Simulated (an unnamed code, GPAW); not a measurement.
**A 6-layer slab of Re(0001): converging a work function**

Aim: the settings at which the work function of a 6-layer slab of Re(0001) stops moving.

Program: GPAW 26.7.0 and the unnamed code. Level of theory: unnamed-code plane waves; slab in vacuum with a dipole correction, relaxation, in the first sound run; inputs show where later runs differ. Results are calculated unless marked as measured.

## (1) Set-up

The cell holds 6 atoms: 6 Re. Cell: a = 2.760 Å, b = 2.760 Å, c = 29.143 Å, α = 90.0°, β = 90.0°, γ = 60.0°. Vacuum lies along c.

## (2) Relaxing the atoms

The atoms are relaxed first, since the surface dipole, and with it the work function, follows the positions of the outer layers. The lowest 3 atoms are held at bulk positions and keep their forces.

File input.yaml:

```yaml
crystal:
  lattice:
    - [2.76, 0.0, 0.0]
    - [1.38, 2.3902301144, 0.0]
    - [0.0, 0.0, 29.1435]
  atoms:
    - { symbol: Re, position: [0.6666666667, 0.6666666667, 0.3088167173] }
    - { symbol: Re, position: [0.0, 0.0, 0.3852900304] }
    - { symbol: Re, position: [0.6666666667, 0.6666666667, 0.4617633435] }
    - { symbol: Re, position: [0.0, 0.0, 0.5382366565] }
    - { symbol: Re, position: [0.6666666667, 0.6666666667, 0.6147099696] }
    - { symbol: Re, position: [0.0, 0.0, 0.6911832827] }
kpoints:
  mp_grid: { grid: [13, 13, 1] }
hamiltonian:
  xc: pbe
scf:
  occupations: { method: fermi_dirac, width: 0.1 }
efield:
  axis: 3
  dipole_correction: true
  ramp_width: 0.05
relax:
  f_tol: 0.02
  max_steps: 60
  constraints: [{ sites: [0, 1, 2] }]
output:
  write_potential: true
  write_density: true
  volumetric_format: npy
```

Started as:

```bash
$ dft run input.yaml --threads 4 --pin off --max-ram 8192MiB --backend cpu --events-out ev --progress --plain --runs-dir out
```

Numbers of over 12 decimals in the logs are rounded to 6 here.

Output:

```text
Engine: dft, x86_64-unknown-linux-gnu
Pseudopotentials: kind: paw
Pseudopotential: Re, paw, valence charge 15, recommended cutoff 420 eV (normal), Re.paw
Functional definition: PBE
  parameter kappa = 0.804
  parameter beta = 0.066725
  exchange = pbe_x(kappa = kappa, mu = beta*pi^2/3)
  correlation = pbe_c(beta = beta)
Crystal: 6 atoms, lattice volume = 192.261 Å³
Basis set: ecut = 420 eV, 3751 PW (Γ), exchange–correlation on 40×40×400 points (8 copies of the dense FFT grid, shifted against one another)
Bands: 54, of which v1, the nominal top of the filled ones, is band 45 counted from 1 (44 counted from 0)
Symmetry: 6 space group operations
k-points: 21 of 169 (time reversal used)
Non-local potential: Re, projectors of the file, l = 0: 3, l = 1: 2, l = 2: 2, l = 3: 1
PAW form: soft (Blöchl's): semilocal exchange-correlation on the pseudo side does not see the compensation charge
PAW one-centre angular grid: Re, 590 points (default); XC on 64 Gauss nodes
Initial density: superposition of atomic densities (neutral atoms: chi_scale 0, normalization atom), corrected by the library's trained network
Initial wavefunctions: pseudopotential atomic-orbital guess
Functional: x = pbe(κ = 0.804, μ = 0.219515), c = pbe(β = 0.066725)
SCF iter   1: F=—  HF=-65206.219879 eV  |F-HF|=—  |Δ(HF+E_count)|=         —  Δρ=8.25e-3  dr2=8.07e-1  ethr=1.77e-3  p=0.000 e·Å  D=7.47e-14 V/Å  ΔV_dip=-0.00 eV  dr2_dipole=3.84e-7  V_vac-E_F(+/−)=5.00/5.00 eV  ⟨swp⟩=8.1  Hψ=5388  notcnv=0
efield: sawtooth ramp at fractional position 0.9750 (placed from the atoms, in the widest stretch of the axis that holds none; the zero of the levels goes with the place), width 0.0500; the density the first Hamiltonian is built on has a dipole p = 0.000 e·Å; the dipole correction subtracts the counter field D = 7.47e-14 V/Å, which shifts the + side's vacuum level by -0.00 eV against the − side's; the planar-averaged density in the ramp window peaks in size at 8.9e-6 e/Å³
preconditioner: auto → LDOS  [metal: Δε(μ)=0.040 eV  Ē_g=5.106 eV  σ=0.100 eV  W_gap=0.10  n_scr=22 (ndim 8)  ℏωp=17.4 eV  f_vac=0.486  D(μ)=5.55/eV (n_scr^D=20)  β→1.0]
SCF iter   2: F=—  HF=-65206.200016 eV  |F-HF|=—  |Δ(HF+E_count)|=   1.99e-2  Δρ=2.78e-3  dr2=5.71e-2  ethr=8.97e-4  p=0.000 e·Å  D=1.82e-5 V/Å  ΔV_dip=-0.00 eV  dr2_dipole=9.01e-5  V_vac-E_F(+/−)=4.98/4.98 eV  ⟨swp⟩=2.0  Hψ=1514  notcnv=0  defer=6
SCF iter   3: F=—  HF=-65206.196702 eV  |F-HF|=—  |Δ(HF+E_count)|=   3.31e-3  Δρ=1.18e-3  dr2=1.08e-2  ethr=6.34e-5  p=-0.000 e·Å  D=-2.78e-5 V/Å  ΔV_dip=0.00 eV  dr2_dipole=2.96e-5  V_vac-E_F(+/−)=5.03/5.03 eV  ⟨swp⟩=3.1  Hψ=2200  notcnv=0  defer=6
SCF iter   4: F=—  HF=-65206.194961 eV  |F-HF|=—  |Δ(HF+E_count)|=   1.74e-3  Δρ=2.45e-4  dr2=1.63e-4  ethr=1.20e-5  p=-0.000 e·Å  D=-1.95e-8 V/Å  ΔV_dip=0.00 eV  dr2_dipole=3.16e-6  V_vac-E_F(+/−)=5.02/5.02 eV  ⟨swp⟩=2.4  Hψ=1757  notcnv=0  defer=6
SCF iter   5: F=—  HF=-65206.194904 eV  |F-HF|=—  |Δ(HF+E_count)|=   5.72e-5  Δρ=9.38e-5  dr2=2.38e-5  ethr=1.81e-7  p=-0.000 e·Å  D=-5.89e-6 V/Å  ΔV_dip=0.00 eV  dr2_dipole=1.10e-7  V_vac-E_F(+/−)=5.02/5.02 eV  ⟨swp⟩=2.8  Hψ=2162  notcnv=0
SCF iter   6: F=-65206.194905 eV  HF=-65206.194909 eV  |F-HF|=3.80e-6  |Δ(HF+E_count)|=   4.83e-6  Δρ=2.95e-5  dr2=6.88e-6  ethr=1.11e-8  p=-0.000 e·Å  D=-1.71e-6 V/Å  ΔV_dip=0.00 eV  dr2_dipole=2.60e-8  V_vac-E_F(+/−)=5.02/5.02 eV  ⟨swp⟩=13.9  Hψ=11279  notcnv=0
SCF 1 converged in 6 iterations: F = -65206.194905 eV  dr2 = 6.88e-6
  Residual-converged pass: ⟨swp⟩=1.0  Hψ=1218  notcnv=0  max |occ|·‖R‖ = 7.0e-9 eV (tolerance 1.0e-8 eV)  dr2=6.88e-6  dr2_onsite=1.43e-8  max |Δocc| = 2.5e-10
  greatest PAW one-centre occupation: 1.000 electrons in one spin orbital (limit 2), on the Re atom at site 3 (counted from 0), in its partial waves of l = 0
relax step   1: F+E_penalty+E_count = -65206.19490516 eV  Δ(F+E_penalty+E_count) = +0.000e0 eV  max|allowed force component| = 1.364e0 eV/Å  Δτ_max = 0.0000 Å  (6 SCF iters, dr2 threshold 1.00e-5 eV, accepted)
Initial density: handed on by an earlier stage of this run
Initial wavefunctions: those handed on with the density
SCF iter   1: F=—  HF=-65206.302681 eV  |F-HF|=—  |Δ(HF+E_count)|=         —  Δρ=1.23e-2  dr2=2.86e0  ethr=3.10e-3  p=-0.000 e·Å  D=-1.63e-6 V/Å  ΔV_dip=0.00 eV  dr2_dipole=6.84e-1  V_vac-E_F(+/−)=5.07/5.07 eV  ⟨swp⟩=5.1  Hψ=2984  notcnv=0  defer=1
efield: sawtooth ramp at fractional position 0.9750 (handed on by an earlier solve), width 0.0500; the density the first Hamiltonian is built on has a dipole p = -0.000 e·Å; the dipole correction subtracts the counter field D = -1.63e-6 V/Å, which shifts the + side's vacuum level by +0.00 eV against the − side's; the planar-averaged density in the ramp window peaks in size at 8.9e-7 e/Å³
preconditioner: auto → LDOS  [metal: Δε(μ)=0.031 eV  Ē_g=5.221 eV  σ=0.100 eV  W_gap=0.08  n_scr=22 (ndim 8)  ℏωp=17.4 eV  f_vac=0.491  D(μ)=4.61/eV (n_scr^D=18)  β→1.0]
SCF iter   2: F=—  HF=-65206.270727 eV  |F-HF|=—  |Δ(HF+E_count)|=   3.20e-2  Δρ=9.77e-3  dr2=9.14e-1  ethr=3.10e-3  p=0.014 e·Å  D=1.34e-2 V/Å  ΔV_dip=-0.39 eV  dr2_dipole=5.21e-2  V_vac-E_F(+/−)=4.63/5.02 eV  ⟨swp⟩=2.2  Hψ=1935  notcnv=0  defer=7
SCF iter   3: F=—  HF=-65206.146377 eV  |F-HF|=—  |Δ(HF+E_count)|=   1.24e-1  Δρ=1.33e-3  dr2=5.18e-3  ethr=1.02e-3  p=0.007 e·Å  D=6.51e-3 V/Å  ΔV_dip=-0.19 eV  dr2_dipole=2.49e-4  V_vac-E_F(+/−)=4.85/5.04 eV  ⟨swp⟩=2.6  Hψ=1845  notcnv=0  defer=7
SCF iter   4: F=—  HF=-65206.142970 eV  |F-HF|=—  |Δ(HF+E_count)|=   3.41e-3  Δρ=6.10e-4  dr2=1.42e-3  ethr=5.75e-6  p=0.008 e·Å  D=7.15e-3 V/Å  ΔV_dip=-0.21 eV  dr2_dipole=1.03e-4  V_vac-E_F(+/−)=4.82/5.03 eV  ⟨swp⟩=3.1  Hψ=2255  notcnv=0  defer=6
SCF iter   5: F=—  HF=-65206.142867 eV  |F-HF|=—  |Δ(HF+E_count)|=   1.03e-4  Δρ=1.85e-4  dr2=1.49e-4  ethr=1.57e-6  p=0.008 e·Å  D=7.31e-3 V/Å  ΔV_dip=-0.21 eV  dr2_dipole=5.76e-6  V_vac-E_F(+/−)=4.82/5.03 eV  ⟨swp⟩=2.1  Hψ=1619  notcnv=0  defer=6
SCF iter   6: F=-65206.142845 eV  HF=-65206.142866 eV  |F-HF|=2.04e-5  |Δ(HF+E_count)|=   8.27e-7  Δρ=5.03e-5  dr2=1.88e-5  ethr=1.11e-7  p=0.008 e·Å  D=7.32e-3 V/Å  ΔV_dip=-0.21 eV  dr2_dipole=8.80e-6  V_vac-E_F(+/−)=4.81/5.03 eV  ⟨swp⟩=12.4  Hψ=12136  notcnv=0
SCF 2 converged in 6 iterations: F = -65206.142845 eV  dr2 = 1.88e-5
  greatest PAW one-centre occupation: 1.000 electrons in one spin orbital (limit 2), on the Re atom at site 4 (counted from 0), in its partial waves of l = 0
[...]
SCF iter   4: F=—  HF=-65206.269507 eV  |F-HF|=—  |Δ(HF+E_count)|=   1.78e-3  Δρ=2.20e-4  dr2=3.07e-4  ethr=1.22e-5  p=0.005 e·Å  D=5.04e-3 V/Å  ΔV_dip=-0.15 eV  dr2_dipole=4.57e-5  V_vac-E_F(+/−)=4.88/5.02 eV  ⟨swp⟩=2.8  Hψ=1815  notcnv=0  defer=4
SCF iter   5: F=—  HF=-65206.269515 eV  |F-HF|=—  |Δ(HF+E_count)|=   7.18e-6  Δρ=8.35e-5  dr2=4.08e-5  ethr=3.42e-7  p=0.005 e·Å  D=4.74e-3 V/Å  ΔV_dip=-0.14 eV  dr2_dipole=3.38e-6  V_vac-E_F(+/−)=4.89/5.02 eV  ⟨swp⟩=2.2  Hψ=1895  notcnv=0  defer=4
SCF iter   6: F=—  HF=-65206.269399 eV  |F-HF|=—  |Δ(HF+E_count)|=   1.16e-4  Δρ=3.27e-5  dr2=5.11e-6  ethr=4.53e-8  p=0.005 e·Å  D=4.60e-3 V/Å  ΔV_dip=-0.13 eV  dr2_dipole=5.34e-8  V_vac-E_F(+/−)=4.89/5.02 eV  ⟨swp⟩=2.3  Hψ=1729  notcnv=0  defer=5
SCF iter   7: F=—  HF=-65206.269400 eV  |F-HF|=—  |Δ(HF+E_count)|=   1.09e-6  Δρ=9.06e-6  dr2=4.26e-7  ethr=5.68e-9  p=0.005 e·Å  D=4.48e-3 V/Å  ΔV_dip=-0.13 eV  dr2_dipole=9.04e-8  V_vac-E_F(+/−)=4.89/5.02 eV  ⟨swp⟩=2.3  Hψ=1684  notcnv=0  defer=5
SCF iter   8: F=-65206.269400 eV  HF=-65206.269400 eV  |F-HF|=1.31e-8  |Δ(HF+E_count)|=   1.17e-7  Δρ=2.71e-6  dr2=2.49e-8  ethr=1.11e-10  p=0.005 e·Å  D=4.43e-3 V/Å  ΔV_dip=-0.13 eV  dr2_dipole=6.60e-9  V_vac-E_F(+/−)=4.89/5.02 eV  ⟨swp⟩=12.1  Hψ=9478  notcnv=0
SCF 3 converged in 8 iterations: F = -65206.269400 eV  dr2 = 2.49e-8
  greatest PAW one-centre occupation: 1.000 electrons in one spin orbital (limit 2), on the Re atom at site 2 (counted from 0), in its partial waves of l = 0
relax step   3: F+E_penalty+E_count = -65206.26939976 eV  Δ(F+E_penalty+E_count) = -7.449e-2 eV  max|allowed force component| = 2.137e-1 eV/Å  Δτ_max = 0.0645 Å  (8 SCF iters, accepted)
[...]
relax step   4: F+E_penalty+E_count = -65206.27104975 eV  Δ(F+E_penalty+E_count) = -1.650e-3 eV  max|allowed force component| = 7.535e-2 eV/Å  Δτ_max = 0.0226 Å  (6 SCF iters, dr2 threshold 2.85e-6 eV, accepted)
SCF iter   1: F=—  HF=-65206.271658 eV  |F-HF|=—  |Δ(HF+E_count)|=         —  Δρ=5.64e-4  dr2=4.21e-3  ethr=3.11e-5  p=0.004 e·Å  D=3.53e-3 V/Å  ΔV_dip=-0.10 eV  dr2_dipole=5.21e-4  V_vac-E_F(+/−)=4.92/5.02 eV  ⟨swp⟩=2.0  Hψ=1854  notcnv=0  defer=7
efield: sawtooth ramp at fractional position 0.9750 (handed on by an earlier solve), width 0.0500; the density the first Hamiltonian is built on has a dipole p = 0.004 e·Å; the dipole correction subtracts the counter field D = 3.53e-3 V/Å, which shifts the + side's vacuum level by -0.10 eV against the − side's; the planar-averaged density in the ramp window peaks in size at 1.4e-6 e/Å³
preconditioner: auto → LDOS  [metal: Δε(μ)=0.034 eV  Ē_g=5.146 eV  σ=0.100 eV  W_gap=0.09  n_scr=22 (ndim 8)  ℏωp=17.4 eV  f_vac=0.490  D(μ)=4.95/eV (n_scr^D=20)  β→1.0]
SCF iter   2: F=—  HF=-65206.271585 eV  |F-HF|=—  |Δ(HF+E_count)|=   7.28e-5  Δρ=4.12e-4  dr2=1.88e-3  ethr=4.68e-6  p=0.004 e·Å  D=3.63e-3 V/Å  ΔV_dip=-0.11 eV  dr2_dipole=1.16e-6  V_vac-E_F(+/−)=4.92/5.02 eV  ⟨swp⟩=2.0  Hψ=1756  notcnv=0  defer=7
SCF iter   3: F=—  HF=-65206.271440 eV  |F-HF|=—  |Δ(HF+E_count)|=   1.45e-4  Δρ=6.74e-5  dr2=2.67e-5  ethr=2.09e-6  p=0.004 e·Å  D=3.64e-3 V/Å  ΔV_dip=-0.11 eV  dr2_dipole=1.35e-6  V_vac-E_F(+/−)=4.92/5.02 eV  ⟨swp⟩=2.0  Hψ=1614  notcnv=0  defer=7
SCF iter   4: F=—  HF=-65206.271318 eV  |F-HF|=—  |Δ(HF+E_count)|=   1.22e-4  Δρ=2.79e-5  dr2=3.98e-6  ethr=2.97e-8  p=0.004 e·Å  D=3.62e-3 V/Å  ΔV_dip=-0.11 eV  dr2_dipole=7.29e-7  V_vac-E_F(+/−)=4.92/5.02 eV  ⟨swp⟩=3.0  Hψ=2206  notcnv=0  defer=7
SCF iter   5: F=—  HF=-65206.271318 eV  |F-HF|=—  |Δ(HF+E_count)|=   2.73e-7  Δρ=1.12e-5  dr2=6.81e-7  ethr=4.42e-9  p=0.004 e·Å  D=3.61e-3 V/Å  ΔV_dip=-0.11 eV  dr2_dipole=5.68e-8  V_vac-E_F(+/−)=4.92/5.02 eV  ⟨swp⟩=2.0  Hψ=1530  notcnv=0  defer=7
SCF iter   6: F=-65206.271319 eV  HF=-65206.271319 eV  |F-HF|=1.54e-9  |Δ(HF+E_count)|=   1.46e-7  Δρ=2.88e-6  dr2=3.96e-8  ethr=1.11e-10  p=0.004 e·Å  D=3.60e-3 V/Å  ΔV_dip=-0.10 eV  dr2_dipole=7.99e-11  V_vac-E_F(+/−)=4.92/5.02 eV  ⟨swp⟩=9.9  Hψ=9749  notcnv=0
SCF 5 converged in 6 iterations: F = -65206.271319 eV  dr2 = 3.96e-8
relax step   5: F+E_penalty+E_count = -65206.27131855 eV  Δ(F+E_penalty+E_count) = -2.688e-4 eV  max|allowed force component| = 2.539e-3 eV/Å  Δτ_max = 0.0047 Å  (6 SCF iters, accepted)
NSCF: frozen V_eff on 21 k-points
the band table was solved once a step of the walk had ended and its energy, with any forces and stress, was formed, with the checks that follow a solve (5445 applications of the Hamiltonian). They found nothing against the state; the energy, forces and stress were not computed again (output.eigenvalues in the input reference)
WARN: The output density's exchange-correlation potential varies sharply where the density is thin. Do not read a vacuum level from v_tot or v_xc, or from such a field of the output density. On a cell that repeats whose density bears no net charge and no dipole along the vacuum's axis use v_es (v_loc + v_h of the components); under efield.dipole_correction with no amplitude use v_es + v_field, which holds any externa [...]
SCF converged after 6 iterations
Free energy (F): -65206.271319 eV
Harris-Foulkes:  -65206.271319 eV  (|F-HF|=1.54e-9)
Internal energy: -65206.104601 eV  (E = F + TS)
E sigma→0 (E₀):  -65206.187960 eV
Entropy (-TS):   -0.166718 eV (-27.786 meV/atom)
Fermi energy:    8.412446 eV
Dipole field:    D = 0.003613 V/Å  (p = 0.003839 e·Å, saw-weighted, corrected)
Work function:   Φ+ = 4.9172 eV   Φ− = 5.0224 eV
Levels:          The Fermi level and band energies are counted from a zero that moves with the ramp; work functions are not
--- Per-component energies (eV) ---
  E_band       = -1826.799243
  E_kinetic    = 3239.938195
  E_local      = -165038.346943  (includes V_loc(G=0)·N_el)
  E_nonlocal   = 293.987882
  E_hartree    = 81179.082810
  E_xc         = -2420.026482
  E_vxc        = -1819.407862  (∫ρ·V_xc dr)
  E_paw        = -51954.380483  (= ΣΔE_a)
  E_vpaw       = -861.160024  (= ΣTr[D̂ρ^β])
  E_aug_tail   = -0.000456  (compensation charges beyond the density's cutoff)
  E_efield     = 0.000007  (sawtooth field / dipole correction)
  E_vefield    = 0.000024  (∫n·V_field dr)
  E_ewald      = 69493.640869
  E_smearing   = -0.166718  (= −TS)
  E_closure    = -0.000000  (closes the sum)
  Σ components = -65206.271319   (vs F -65206.271319, Δ=0.00e0)
--- Forces (eV/Å), atoms counted from 1 ---
  atom   1  Re     0.00000000    -0.00000000     0.96078746
  atom   2  Re    -0.00000000     0.00000000    -1.53068285
  atom   3  Re     0.00000000    -0.00000000     0.57226813
  atom   4  Re    -0.00000000     0.00000000    -0.00253939
  atom   5  Re     0.00000000    -0.00000000     0.00194528
  atom   6  Re     0.00000000     0.00000000    -0.00173281
  max |Σ_I F_I| component: 4.58e-5 eV/Å
--- Band table (eV; the first three rows and the last of 21) ---
  k-point 0: bands = [... 41 lower, 7.0541, 7.2370, 7.3353, 7.3353, 7.5405, 7.5405, 8.4556, 8.9500, ... 5 higher]
  k-point 1: bands = [... 41 lower, 7.1778, 7.2284, 7.3014, 7.5154, 7.5725, 7.7338, 8.2143, 8.3843, ... 5 higher]
  k-point 2: bands = [... 41 lower, 7.3335, 7.4530, 7.5423, 7.6686, 7.7010, 7.9689, 7.9693, 8.2640, ... 5 higher]
  k-point 20: bands = [... 41 lower, 6.9643, 6.9828, 8.1690, 8.2424, 8.8838, 10.0271, 10.4522, 10.7488, ... 5 higher]
--- Relaxed structure (5 steps of the walk, 4 accepted, 0 SCFs on fresh bases) ---
  F+E_penalty+E_count = -65206.27131855 eV   max|allowed force component| = 2.539e-3 eV/Å
  atoms:
    - { symbol: Re, position: [0.666667, 0.666667, 0.308817] }
    - { symbol: Re, position: [0.0, 0.0, 0.385290] }
    - { symbol: Re, position: [0.666667, 0.666667, 0.461763] }
    - { symbol: Re, position: [-6.388534591706639e-19, 0, 0.537419] }
    - { symbol: Re, position: [0.666667, 0.666667, 0.617042] }
    - { symbol: Re, position: [-1.1886516973741928e-18, 0, 0.689662] }
```

Elapsed: 16 s, on 4 threads of Intel Xeon Platinum 8375C at 2.90GHz (Ice Lake), shared host; peak memory 0.72 GiB; 61 s of CPU time.

Step by step:

```tsv
step	energy less that of the first step (eV)	largest force component (eV/Å)
1	0.0000	1.3639
2	0.0521	2.0623
3	-0.0745	0.2137
4	-0.0761	0.0754
5	-0.0764	0.0025
```

Relaxation step 2 was tried and not accepted.

Forces are held to the 6 operations that the run works with; a distortion that breaks them can't arise in this run.

The atoms that moved most (Å):

```tsv
atom	dx	dy	dz	length
Re5	0.000	0.000	0.068	0.068
Re6	0.000	0.000	-0.044	0.044
Re4	0.000	0.000	-0.024	0.024
```

The relaxed structure:

```xyz
6
Lattice="2.7600 0.0000 0.0000 1.3800 2.3902 0.0000 0.0000 0.0000 29.1435" Properties=species:S:1:pos:R:3
Re    2.7600    1.5935    9.0000
Re    0.0000    0.0000   11.2287
Re    2.7600    1.5935   13.4574
Re    0.0000    0.0000   15.6623
Re    2.7600    1.5935   17.9828
Re    0.0000    0.0000   20.0992
```

This step gave:

```
free energy             : -65206.2713 eV
smearing term TS        : 0.1667 eV
symmetry operations     : 6
upper work function     : 4.917 eV
lower work function     : 5.022 eV
dipole along the normal : 0.003839 e·Å
dipole field            : 0.003613 V/Å
vacuum level above      : 13.33 eV
vacuum level below      : 13.43 eV
```

The electrostatic potential energy of an electron (with the applied field's), less the Fermi level, planar mean oscillates, so the rows of the table below give means over windows of 2.26 Å about each position, cut where the curve ends. Its maxima inside the range that stand out by 2 % of the span (Å: eV): 10.1: -2.26, 12.4: -2.36, 14.6: -2.38, 16.8: -1.55, 19.1: -3.39. Its minima: 9.0: -24.3, 11.2: -24.6, 13.4: -24.4, 15.6: -24.2, 17.9: -24.4, 20.1: -24.3.

Electrostatic potential energy of an electron (with the applied field's), less the Fermi level, planar mean against z; means over each step:

```tsv
z (Å)	electrostatic potential energy of an electron (with the applied field's), less the Fermi level, planar mean (eV)
1.13	5.01
3.39	5.02
5.65	4.97
7.91	-5.11
10.17	-13.6
12.43	-13.6
14.69	-13.8
16.95	-12.6
19.21	-14.7
21.47	-1.64
23.73	4.89
25.99	4.92
28.25	4.92
```

The valence density, planar mean oscillates, so the rows of the table below give means over windows of 2.19 Å about each position, cut where the curve ends. Its maxima inside the range that stand out by 2 % of the span (Å: e/Å³): 9.0: 1.82, 11.2: 1.82, 13.4: 1.81, 15.6: 1.80, 17.9: 1.81, 20.1: 1.81. Its minima: 10.1: 0.390, 12.4: 0.379, 14.6: 0.393, 16.8: 0.338, 19.1: 0.449.

The valence density, planar mean by z; means over each step:

```tsv
z (Å)	valence density, planar mean (e/Å³)
3.29	4.5e-6
5.48	0.00111
7.67	0.328
9.86	1.01
12.05	1.01
14.24	1.03
16.43	0.961
18.62	1.08
20.81	0.805
23.00	0.00528
25.19	2.3e-5
```

The relaxation lowered the energy of the cell by 0.0764 eV.

(Continued in part 2 of 3.)

[Logs are printed without paths, hosts, clocks, repeated set-up lines and the standing remarks that a program may print on its own settings, such as how far it seeks lower states.]

[Hosts, paths, dates, database ids (printed as entryN), source tags and the programs' standing remarks are cut or masked in the printed files.]
